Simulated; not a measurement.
# What other settings do to the phonons of Cs3In (built on the sites of a database entry of Cs3Bi)

Which inputs matter for the phonons of Cs3In (built on the sites of a database entry of Cs3Bi), and which break the run?

Program: an electronic-structure code. Level of theory: DFT PBEsol, scalar-relativistic, plane waves, PAW. Results are calculated unless marked as measured.

The structure was built from a prototype and need not be the compound's stable phase.

### 1. Set-up

The structure is cubic, space group Fm-3m (No. 225). Conventional cell: a = 9.615 Å, b = 9.615 Å, c = 9.615 Å, α = 90.00°, β = 90.00°, γ = 90.00°. Cs has 4 Cs at 4.16 Å and 4 In at 4.16 Å nearest. Nearest to Cs lie 8 Cs at 4.16 Å. In has 8 Cs at 4.16 Å nearest. Farther neighbours are not listed.

### 2. Zone-centre response

The cell comes from relaxations at this level that are not shown. The zone centre comes first: it holds the modes that light can see, as far as symmetry allows. No field response is asked, since the mesh shows no gap.

input.yaml

```yaml
crystal:
  lattice:
    - [0.0, 4.8073841754, 4.8073841754]
    - [4.8073841754, 0.0, 4.8073841754]
    - [4.8073841754, 4.8073841754, 0.0]
  atoms:
    - { symbol: Cs, position: [0.25, 0.25, 0.25] }
    - { symbol: Cs, position: [0.75, 0.75, 0.75] }
    - { symbol: Cs, position: [0.5, 0.5, 0.5] }
    - { symbol: In, position: [0.0, 0.0, 0.0] }
kpoints:
  mp_grid: { grid: [8, 8, 8] }
hamiltonian:
  xc: pbesol
scf:
  occupations: { method: methfessel_paxton, width: 0.2 }
output:
  eigenvalues: true
phonons:
  method: dfpt
```

Run with:

```
$ dft run input.yaml --threads 8 --pin off --max-ram 14336MiB --backend cpu --events-out ev --progress --plain --runs-dir out
```

Numbers of over 12 decimals in the logs are rounded to 6 here.

The program printed:

```text
zone centre: on kpoints.mp_grid the ground state, and the responses unless they are solved on pairs of k-points, stand on 59 of the mesh's 512 k-points, reduced under 8 symmetry operations, with k and −k counted as one. Each operation leaves every solved displacement unchanged or reverses it
Engine: dft, x86_64-unknown-linux-gnu
Pseudopotentials: kind: paw
Pseudopotential: Cs, paw, valence charge 9, recommended cutoff 420 eV (normal), Cs.paw
Pseudopotential: In, paw, valence charge 13, recommended cutoff 420 eV (normal), In.paw
Functional definition: PBEsol
  exchange = pbesol_x
  correlation = pbesol_c
Crystal: 4 atoms, lattice volume = 222.206 Å³
Basis set: ecut = 420 eV, 4285 PW (Γ), exchange–correlation on 96×96×96 points (8 copies of the dense FFT grid, shifted against one another)
Bands: 24, of which v1, the nominal top of the filled ones, is band 20 counted from 1 (19 counted from 0)
Symmetry: 48 space group operations
k-points: 59 of 512 (irreducible under 8 space group operations, time reversal used)
Non-local potential: Cs, projectors of the file, l = 0: 3, l = 1: 2, l = 2: 2, l = 3: 2
Non-local potential: In, projectors of the file, l = 0: 2, l = 1: 2, l = 2: 2, l = 3: 2
PAW form: soft (Blöchl's): semilocal exchange-correlation on the pseudo side does not see the compensation charge
PAW frozen core: Cs, regenerated for the run's functional, and the local potential with it (the file was generated under x = pbe(κ = 0.804, μ = 0.219515), c = pbe(β = 0.066725))
PAW frozen core: In, regenerated for the run's functional, and the local potential with it (the file was generated under x = pbe(κ = 0.804, μ = 0.219515), c = pbe(β = 0.066725))
PAW one-centre angular grid: Cs, 194 points (default); XC on 64 Gauss nodes
PAW one-centre angular grid: In, 590 points (default); XC on 64 Gauss nodes
Initial density: superposition of atomic densities (neutral atoms: chi_scale 0, normalization atom), corrected by the library's trained network
Initial wavefunctions: pseudopotential atomic-orbital guess
Functional: x = pbesol(κ = 0.804, μ = 0.123457), c = pbesol(β = 0.046)
SCF iter   1: F=—  HF=-22282.370106 eV  |F-HF|=—  |Δ(HF+E_count)|=         —  Δρ=2.24e-3  dr2=1.41e-2  ethr=1.77e-3  ⟨swp⟩=10.3  Hψ=15257  notcnv=0
automatic band count: the SCF goes on with 28 bands, as 24 were too few: they end inside the smearing window of the response
preconditioner: auto → Kerker (q_TF=auto, 2.050 Å⁻¹)  [metal: Δε(μ)=0.004 eV  Ē_g=11.669 eV  σ=0.200 eV  W_gap=0.02  n_scr=26 (ndim 8)  ℏωp=14.5 eV  f_vac=0.000  D(μ)=8.35/eV (n_scr^D=58)]
SCF iter   2: F=—  HF=-22282.369478 eV  |F-HF|=—  |Δ(HF+E_count)|=   6.29e-4  S|Δr|=    0.00e0  Δρ=1.05e-3  dr2=5.37e-3  ethr=3.52e-5  ⟨swp⟩=2.1  Hψ=2931  notcnv=0
SCF iter   3: F=—  HF=-22282.369332 eV  |F-HF|=—  |Δ(HF+E_count)|=   1.45e-4  S|Δr|=    0.00e0  Δρ=3.15e-4  dr2=8.48e-4  ethr=1.34e-5  ⟨swp⟩=2.0  Hψ=1758  notcnv=0
SCF iter   4: F=—  HF=-22282.369297 eV  |F-HF|=—  |Δ(HF+E_count)|=   3.54e-5  S|Δr|=    0.00e0  Δρ=6.51e-5  dr2=2.25e-5  ethr=2.12e-6  ⟨swp⟩=2.0  Hψ=1793  notcnv=0
SCF iter   5: F=—  HF=-22282.369297 eV  |F-HF|=—  |Δ(HF+E_count)|=   3.11e-9  S|Δr|=    0.00e0  Δρ=2.71e-5  dr2=2.32e-6  ethr=5.63e-8  ⟨swp⟩=2.3  Hψ=2817  notcnv=0
SCF iter   6: F=—  HF=-22282.369246 eV  |F-HF|=—  |Δ(HF+E_count)|=   5.09e-5  S|Δr|=    0.00e0  Δρ=8.23e-6  dr2=2.66e-7  ethr=5.80e-9  ⟨swp⟩=2.0  Hψ=2612  notcnv=0
SCF iter   7: F=—  HF=-22282.369246 eV  |F-HF|=—  |Δ(HF+E_count)|=   4.79e-9  S|Δr|=    0.00e0  Δρ=1.64e-6  dr2=1.99e-8  ethr=6.64e-10  ⟨swp⟩=2.0  Hψ=2642  notcnv=0
SCF iter   8: F=—  HF=-22282.369246 eV  |F-HF|=—  |Δ(HF+E_count)|=  9.71e-10  S|Δr|=    0.00e0  Δρ=6.14e-7  dr2=3.08e-9  ethr=4.98e-11  ⟨swp⟩=2.0  Hψ=2297  notcnv=0
SCF iter   9: F=—  HF=-22282.369246 eV  |F-HF|=—  |Δ(HF+E_count)|=   1.08e-9  S|Δr|=    0.00e0  Δρ=2.24e-7  dr2=1.81e-10  ethr=7.70e-12  ⟨swp⟩=2.5  Hψ=2838  notcnv=0
SCF iter  10: F=-22282.369246 eV  HF=-22282.369246 eV  |F-HF|=7.28e-12  |Δ(HF+E_count)|=  1.09e-11  S|Δr|=    0.00e0  Δρ=4.86e-8  dr2=6.97e-12  ethr=1.00e-12  ⟨swp⟩=11.0  Hψ=10285  notcnv=0
SCF 1 converged in 10 iterations: F = -22282.369246 eV  dr2 = 6.97e-12
  greatest PAW one-centre occupation: 0.981 electrons in one spin orbital (limit 2), on the In atom at site 3 (counted from 0), in its partial waves of l = 2
DFPT response loops at Γ: preconditioner auto → Kerker (q_TF=auto, 2.050 Å⁻¹) (partly filled bands, converged f_vac=0.000); β = 1.00, the filter's whole step (`scf.mixing.beta` (0.50) is not read by the response loops under this deck's `scf.mixing.preconditioner`; to damp them name `kerker` or `kerker_dos`, under which they read `scf.mixing.beta`, and type it under 1.00, their step now; both keys bind the ground state too); Broyden in place of MSR1
SCF converged after 10 iterations
Stability not checked: this state was not tested for a lower state beside it, because cold or Methfessel-Paxton smearing, or corrected tetrahedra, fill the levels in a way that the test cannot read (fill_not_monotonic; see scf.lower_state_search)
Free energy (F): -22282.369246 eV
Harris-Foulkes:  -22282.369246 eV  (|F-HF|=7.28e-12)
Internal energy: -22282.343342 eV  (E = F + TS)
E sigma→0 (E₀):  -22282.362770 eV
Entropy (-TS):   -0.025904 eV (-6.476 meV/atom)
Fermi energy:    5.420560 eV
--- Per-component energies (eV) ---
  E_band       = -259.290439
  E_kinetic    = 667.323334
  E_local      = -2324.618363  (includes V_loc(G=0)·N_el)
  E_nonlocal   = 461.055295
  E_hartree    = 888.568411
  E_xc         = -730.073930
  E_vxc        = -476.242616  (∫ρ·V_xc dr)
  E_paw        = -19032.002872  (= ΣΔE_a)
  E_vpaw       = -363.944902  (= ΣTr[D̂ρ^β])
  E_aug_tail   = 0.000021  (compensation charges beyond the density's cutoff)
  E_ewald      = -2213.263621
  E_core_change = 0.668383  (= ΣΔE_core)
  E_smearing   = -0.025904  (= −TS)
  E_closure    = -0.000000  (closes the sum)
  Σ components = -22282.369246   (vs F -22282.369246, Δ=0.00e0)
--- Band table (eV; the first three rows and the last of 59) ---
  k-point 0: bands = [... 16 lower, -4.3746, 0.5866, 5.4347, 5.4347, 5.4347, 5.8444, 6.1403, 6.1403, ... 4 higher]
  k-point 1: bands = [... 16 lower, -4.3783, 0.6382, 5.0301, 5.3787, 5.3787, 6.3326, 6.3326, 6.4424, ... 4 higher]
  k-point 2: bands = [... 16 lower, -4.3875, 0.7553, 4.7214, 5.3170, 5.3170, 6.7647, 6.7647, 7.1593, ... 4 higher]
  k-point 58: bands = [... 16 lower, -4.4332, 0.9317, 5.0300, 5.0300, 5.6042, 6.2811, 7.0963, 7.0963, ... 4 higher]
--- Phonons (Γ-DFPT): 3 representative perturbations + reference, on 59 of 512 k-points (Σ response iterations 9) ---
  k mesh reduced under 8 symmetry operations, with k and −k counted as one. Each operation leaves every solved displacement unchanged or reverses it
  ASR residual: 3.792e-4 → 0.000e0 eV/Å²; symmetrization residual: 1.906e-4 eV/Å²
  ASR residual per site (eV/Å²): 1.51e-4 1.51e-4 7.03e-6 3.79e-4
  Γ frequencies (cm⁻¹): 0.00 0.00 0.00 34.38 34.38 34.38 45.85 45.85 45.85 53.28 53.28 53.28
  non-analytic LO–TO correction: not included (Born effective charges unavailable; polar crystals: no LO–TO splitting at Γ)
```

It took 16 s on 8 threads of AMD EPYC 9B14 (Zen 4), shared host; peak memory 2 GiB; 1.8 min of CPU time.

Reading the cycles: dr2 is the Hartree energy of the density residual (eV), the measure of convergence; HF is the Harris–Foulkes estimate of the energy, which meets the free energy F at convergence.

This step gave:

```
volume per atom                                         : 55.55 Å³
gap on the k-mesh                                       : 0 eV
sum-rule residual before enforcement                    : 3.79e-4 eV/Å²
point group                                             : m-3m
highest optical mode at the zone centre (no LO-TO term) : 53.28 cm⁻¹
lowest optical zone-centre mode                         : 34.38 cm⁻¹
```

Patterns of degenerate modes are one choice out of their space. The modes at Γ (shares of kinetic energy by element, %):

```tsv
mode	frequency (cm⁻¹)	symmetry	Cs %	In %
1	0.0	acoustic	78	22
2	0.0	acoustic	78	22
3	0.0	acoustic	78	22
4	34.4	T1u	38	62
5	34.4	T1u	38	62
6	34.4	T1u	38	62
7	45.9	T2g	100	0
8	45.9	T2g	100	0
9	45.9	T2g	100	0
10	53.3	T1u	84	16
11	53.3	T1u	84	16
12	53.3	T1u	84	16
```

Displacements in mode 4 (34.4 cm⁻¹), the largest set to 1:
```
Cs1  0.00  0.00 -0.07
Cs2  0.00  0.00 -0.07
Cs3 -0.03 -0.04 -0.72
In4  0.04  0.06  1.00
```

Displacements in mode 10 (53.3 cm⁻¹), the largest set to 1:
```
Cs1  0.00 -0.68 -0.80
Cs2  0.00 -0.68 -0.80
Cs3  0.00  0.85  1.00
In4  0.00  0.59  0.70
```

Before it was imposed, the acoustic sum rule was missed by 3.8e-4 eV/Å². Small misses are needed for a sound result but don't prove that mesh and cutoff are converged. The lowest optical mode is real, 34.4 cm⁻¹.

### 3. Phonons on a q mesh

Stability and thermal properties need the whole zone. Linear response on a 2×2×2 q mesh gives force constants as far as a supercell of that size would.

Changes to input.yaml since step 2:

```diff
@@ -20 +20,8 @@
   method: dfpt
+  qmesh: [2, 2, 2]
+  temperatures: { t_max: 1000, t_step: 50 }
+  qpath:
+    path:
+      - [[0.0, 0.0, 0.0], [0.5, 0.0, 0.5], [0.625, 0.25, 0.625]]
+      - [[0.375, 0.375, 0.75], [0.0, 0.0, 0.0], [0.5, 0.5, 0.5], [0.5, 0.25, 0.75], [0.5, 0.0, 0.5]]
+    npoints: 10
```

The program printed:

```text
Warning: phonons: the dynamical matrix that this run interpolates holds no multipole term above the dipole-dipole one, and a site of this crystal is no centre of inversion, so its interpolated transverse optical and acoustic branches and sound speeds can stay off near Gamma, and the density of states and the thermodynamics with them. What a run solves at a wave vector of phonons.qpoints, Gamma apart, where the deck admits one, is free of this, and under fd what a larger phonons.supercell samples
[...]
Crystal: 4 atoms, lattice volume = 222.206 Å³
Basis set: ecut = 420 eV, 4285 PW (Γ), exchange–correlation on 96×96×96 points (8 copies of the dense FFT grid, shifted against one another)
Bands: 24, of which v1, the nominal top of the filled ones, is band 20 counted from 1 (19 counted from 0)
Symmetry: 48 space group operations
k-points: 29 of 512
[...]
SCF iter   1: F=—  HF=-22282.370125 eV  |F-HF|=—  |Δ(HF+E_count)|=         —  Δρ=2.25e-3  dr2=1.43e-2  ethr=1.77e-3  ⟨swp⟩=10.4  Hψ=7527  notcnv=0
[...]
SCF iter  10: F=-22282.369246 eV  HF=-22282.369246 eV  |F-HF|=1.09e-11  |Δ(HF+E_count)|=  4.00e-11  S|Δr|=    0.00e0  Δρ=4.65e-8  dr2=6.29e-12  ethr=1.00e-12  ⟨swp⟩=10.9  Hψ=4977  notcnv=0
SCF 1 converged in 10 iterations: F = -22282.369246 eV  dr2 = 6.29e-12
[...]
iter 1 solved again at ethr=8.54e-7 eV; its pass at ethr=3.10e-3 eV (dr2=3.42e-4 eV) is discarded
SCF iter   1: F=—  HF=-22282.369299 eV  |F-HF|=—  |Δ(HF+E_count)|=         —  Δρ=4.21e-7  dr2=2.62e-10  ethr=8.54e-7  ⟨swp⟩=4.3  Hψ=5462  notcnv=0
eigensolver tolerance schedule: the retry pair's looser diagonalisation over-reported the residual by 1303356.35 of it (diagonalisation noise at an unbounded share of the residual, at the tolerance the schedule requests for it); recorded, not acted on — ethr = c·dr2/N_el stays at c = 1.0e-1
[...]
SCF iter   2: F=—  HF=-22282.369246 eV  |F-HF|=—  |Δ(HF+E_count)|=   5.29e-5  S|Δr|=    0.00e0  Δρ=2.30e-7  dr2=6.52e-11  ethr=1.00e-12  ⟨swp⟩=4.7  Hψ=2377  notcnv=0
[...]
SCF iter   4: F=-22282.369246 eV  HF=-22282.369246 eV  |F-HF|=7.28e-12  |Δ(HF+E_count)|=    0.00e0  S|Δr|=    0.00e0  Δρ=6.16e-8  dr2=5.49e-12  ethr=1.00e-12  ⟨swp⟩=2.0  Hψ=1911  notcnv=0
SCF 2 converged in 4 iterations: F = -22282.369246 eV  dr2 = 5.49e-12
phonons: the bands overlap, so this run is a metal and interpolates without the dipole-dipole term. If the crystal is really an insulator or semiconductor, its LO-TO splitting is missing
NSCF: frozen V_eff on 29 k-points
[...]
DFPT response loops at q = (0, 0, 0) (fractional): preconditioner auto → Kerker (q_TF=auto, 2.050 Å⁻¹) (partly filled bands, converged f_vac=0.000); β = 1.00, the filter's whole step (`scf.mixing.beta` (0.50) is not read by the response loops under this deck's `scf.mixing.preconditioner`; to damp them name `kerker` or `kerker_dos`, under which they read `scf.mixing.beta`, and type it under 1.00, their step now; both keys bind the ground state too); Broyden in place of MSR1
[...]
SCF converged after 10 iterations
[...]
Free energy (F): -22282.369246 eV
[...]
Internal energy: -22282.343342 eV  (E = F + TS)
E sigma→0 (E₀):  -22282.362770 eV
Entropy (-TS):   -0.025904 eV (-6.476 meV/atom)
Fermi energy:    5.420560 eV
[...]
--- Band table (eV; the first three rows and the last of 29) ---
  k-point 0: bands = [... 16 lower, -4.3746, 0.5866, 5.4347, 5.4347, 5.4347, 5.8444, 6.1403, 6.1403, ... 4 higher]
  k-point 1: bands = [... 16 lower, -4.3783, 0.6382, 5.0301, 5.3787, 5.3787, 6.3326, 6.3326, 6.4424, ... 4 higher]
  k-point 2: bands = [... 16 lower, -4.3875, 0.7553, 4.7214, 5.3170, 5.3170, 6.7647, 6.7647, 7.1593, ... 4 higher]
  k-point 28: bands = [... 16 lower, -4.4333, 0.9317, 5.0300, 5.0300, 5.6042, 6.2811, 7.0963, 7.0963, ... 4 higher]
--- Phonons (Γ-DFPT): 3 representative perturbations + reference (Σ response iterations 9) ---
  ASR residual: 3.784e-4 → 0.000e0 eV/Å²; symmetrization residual: 1.900e-4 eV/Å²
  ASR residual per site (eV/Å²): 1.57e-4 1.57e-4 2.07e-5 3.78e-4
[...]
--- Phonons (arbitrary-q DFPT): 3 irreducible q on the 2×2×2 mesh ---
  q = [0.0000, 0.0000, 0.0000] (star 1, of the zone-centre solve; hermiticity 4.50e-4, symmetrization 1.18e-11): -0.00 -0.00 -0.00 34.38 34.38 34.38 45.85 45.85 45.85 53.28 53.28 53.28
  q = [0.0000, 0.0000, -0.5000] (star 4, 3 solved perturbations on 150 of 512 k-point pairs; hermiticity 4.57e-5, symmetrization 3.61e-11): 12.24 12.24 21.17 25.72 25.72 35.80 44.63 44.88 44.88 46.33 51.43 51.43
  q = [0.0000, -0.5000, -0.5000] (star 3, 6 solved perturbations in 462 linear systems a pass and spin channel, the states on 95 of 512 k-point pairs; hermiticity 2.47e-4, symmetrization 4.51e-12): -6.06 -6.06 30.53 31.46 31.46 31.70 36.81 36.81 43.59 50.08 58.82 58.82
  sum rule: each row above includes the acoustic sum rule's correction from the zone centre's row sums; it moved no ω² by more than (0.95 cm⁻¹)²
  mesh force constants: q→R imaginary residual 2.43e-17; ASR residual 3.784e-4 → 0.000e0 eV/Å²; symmetrization residual 7.772e-16 eV/Å²
  interpolated dispersion: 62 rows × 12 modes
  density of states and harmonic sums: on the 12×12×12 q-mesh, interpolated from the force constants of a 2×2×2 supercell (no non-analytic term)
  largest difference from the sums on the solved wave vectors: F 3.12e-1 eV, S 3.74e-4 and C_V 6.24e-5 eV/K
  zero-point energy: 0.025733 eV/cell   skipped modes (ω ≤ 0): 31, of them read as no rigid motion or as one in doubt: 28 (3.993e-1 modes/cell left out, lowest -8.05 cm⁻¹)   left out of the sums: 3.34e-2 of the cell's modes: C_V's classical limit lies that fraction below 3 k_B per atom; for a crystal, a wire or a layer, F and S can be off by more, and a phonons.interpolated_qmesh denser along its periods is the remedy for the sampling
```

Elapsed: 74 s, on 8 threads; peak memory 2.9 GiB.

Numbers from this step:

```
sum-rule residual before enforcement                    : 3.78e-4 eV/Å²
lowest frequency on the path                            : -8.133 cm⁻¹
highest frequency on the path or at a solved wavevector : 58.82 cm⁻¹
lowest mode on the q mesh (acoustic modes at Γ apart)   : -6.06 cm⁻¹
```

Frequencies (cm⁻¹) solved at each irreducible wavevector; negative means imaginary. Frequencies by wavevector, by row:

```tsv
q in reciprocal lattice units	star	mode 1	mode 2	mode 3	mode 4	mode 10	mode 11	mode 12
0 0 0	1	0	0	0	34.4	53.3	53.3	53.3
0 0 -0.5	4	12.2	12.2	21.2	25.7	46.3	51.4	51.4
0 -0.5 -0.5	3	-6.1	-6.1	30.5	31.5	50.1	58.8	58.8
```

Symmetry leaves 3 wavevectors to solve. The lowest mode among them, the acoustic zeros apart, lies at q = (0, -0.5, -0.5) and is slightly imaginary, 6.1i cm⁻¹, too near zero to call.

(Part 1 of 2 ends here.)

[Logs are printed without paths, hosts, clocks, repeated set-up lines and the standing remarks that a program may print on its own settings, such as how far it seeks lower states.]

[Hosts, paths, dates, database ids (printed as entryN), source tags and the programs' standing remarks are cut or masked in the printed files.]
